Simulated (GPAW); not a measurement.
Entries from a set of simulations; values are calculated unless marked as measured.

```cif
data_cr2h2no2
_symmetry_space_group_name_H-M 'P 1'
_symmetry_Int_Tables_number 1
_cell_length_a 2.9729
_cell_length_b 2.9729
_cell_length_c 22.5931
_cell_angle_alpha 90.000
_cell_angle_beta 90.000
_cell_angle_gamma 120.000
_cell_volume 172.93
loop_
_atom_site_label
_atom_site_type_symbol
_atom_site_fract_x
_atom_site_fract_y
_atom_site_fract_z
_atom_site_occupancy
H1 H 0.33333 0.66667 0.35409 1
O2 O 0.33333 0.66667 0.39727 1
Cr3 Cr 0.66667 0.33333 0.44911 1
N4 N 0.00000 0.00000 0.50000 1
Cr5 Cr 0.33333 0.66667 0.55089 1
O6 O 0.66667 0.33333 0.60273 1
H7 H 0.66667 0.33333 0.64591 1
_calc_subject 'Cr2N(OH)2 MXene monolayer: simulated STM images'
_calc_method 'GPAW, PAW setups; slab in vacuum (and 1 further level or step)'
_calc_program 'GPAW 26.7.0'
_calc_settings_of_one_run 'mode pw, cutoff 500 eV, PBE, k mesh (12, 12), fermi-dirac smearing, smearing width 0.05 eV, nbands 160, dipole on, probe 5.8 Å, height 3.5 Å, vac 8 Å, STM (-0.5, 0.5) V, collinear spin, starting moments 0 0 2 0 2 0 0 μB'
_calc_cost '2 runs, 51 min in all on 1 thread of Arm Neoverse V1, shared host (the runs of this entry)'
_calc_notes 'One magnetic start was tried; another order may lie lower. The layer’s cell and atoms come from the relaxation; spin-orbit coupling and temperature are left out.'
_calc_work_function_upper_and_lower_face '2.079 and 2.090 eV'
_calc_dipole_along_the_normal '8.1e-4 e Å, near the numerical noise'
_calc_corrugation_at_minus_0p5_v '0.0209 Å'
_calc_corrugation_at_0p5_v '0.0185 Å'
```

[Logs are printed without paths, hosts, clocks, repeated set-up lines and the standing remarks that a program may print on its own settings, such as how far it seeks lower states.]

[Hosts, paths, dates, database ids (printed as entryN), source tags and the programs' standing remarks are cut or masked in the printed files.]
